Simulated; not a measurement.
```
A hypothetical structure for MnSn3S4
1.0
     6.24785    0.00000    0.00000
     0.00000    6.24785    0.00000
     0.00000    0.00000    6.24785
Sn Mn S
3 1 4
Direct
  0.50000 0.50000 0.00000
  0.50000 0.00000 0.50000
  0.00000 0.50000 0.50000
  0.00000 0.00000 0.00000
  0.77709 0.22291 0.77709
  0.22291 0.77709 0.77709
  0.77709 0.77709 0.22291
  0.22291 0.22291 0.22291
# method: DFT, PBE, plane-wave PAW, files of the set soft_1, scalar-relativistic, ferromagnetic start, cell and ions relaxed at zero pressure; PAW set soft_1 (and 1 further level or step)
# program: unnamed code
# settings of one run: cutoff 420 eV, 5×5×5 k-mesh, Fermi-Dirac occupations, smearing width 0.05 eV, collinear spin, PAW set soft 1, starting moments 0 0 0 4 0 0 0 0 μB
# cost: 2 runs, 1.7 min in all on 4 threads of Arm Neoverse V2, shared host (the runs of this entry)
# notes: The run is spin-polarised, with a total moment of 5.00 μB a cell (absolute 5.06).
# space group, relaxed: P-43m
# conventional cell: a = 6.248, b = 6.248, c = 6.248 Å; α = 90.0°, β = 90.0°, γ = 90.0°
# volume per atom: 30.49 Å³ (guess 23.54)
# total moment: 5.00 μB in the cell of 8 atoms
```

[Logs are printed without paths, hosts, clocks, repeated set-up lines and the standing remarks that a program may print on its own settings, such as how far it seeks lower states.]

[Hosts, paths, dates, database ids (printed as entryN), source tags and the programs' standing remarks are cut or masked in the printed files.]
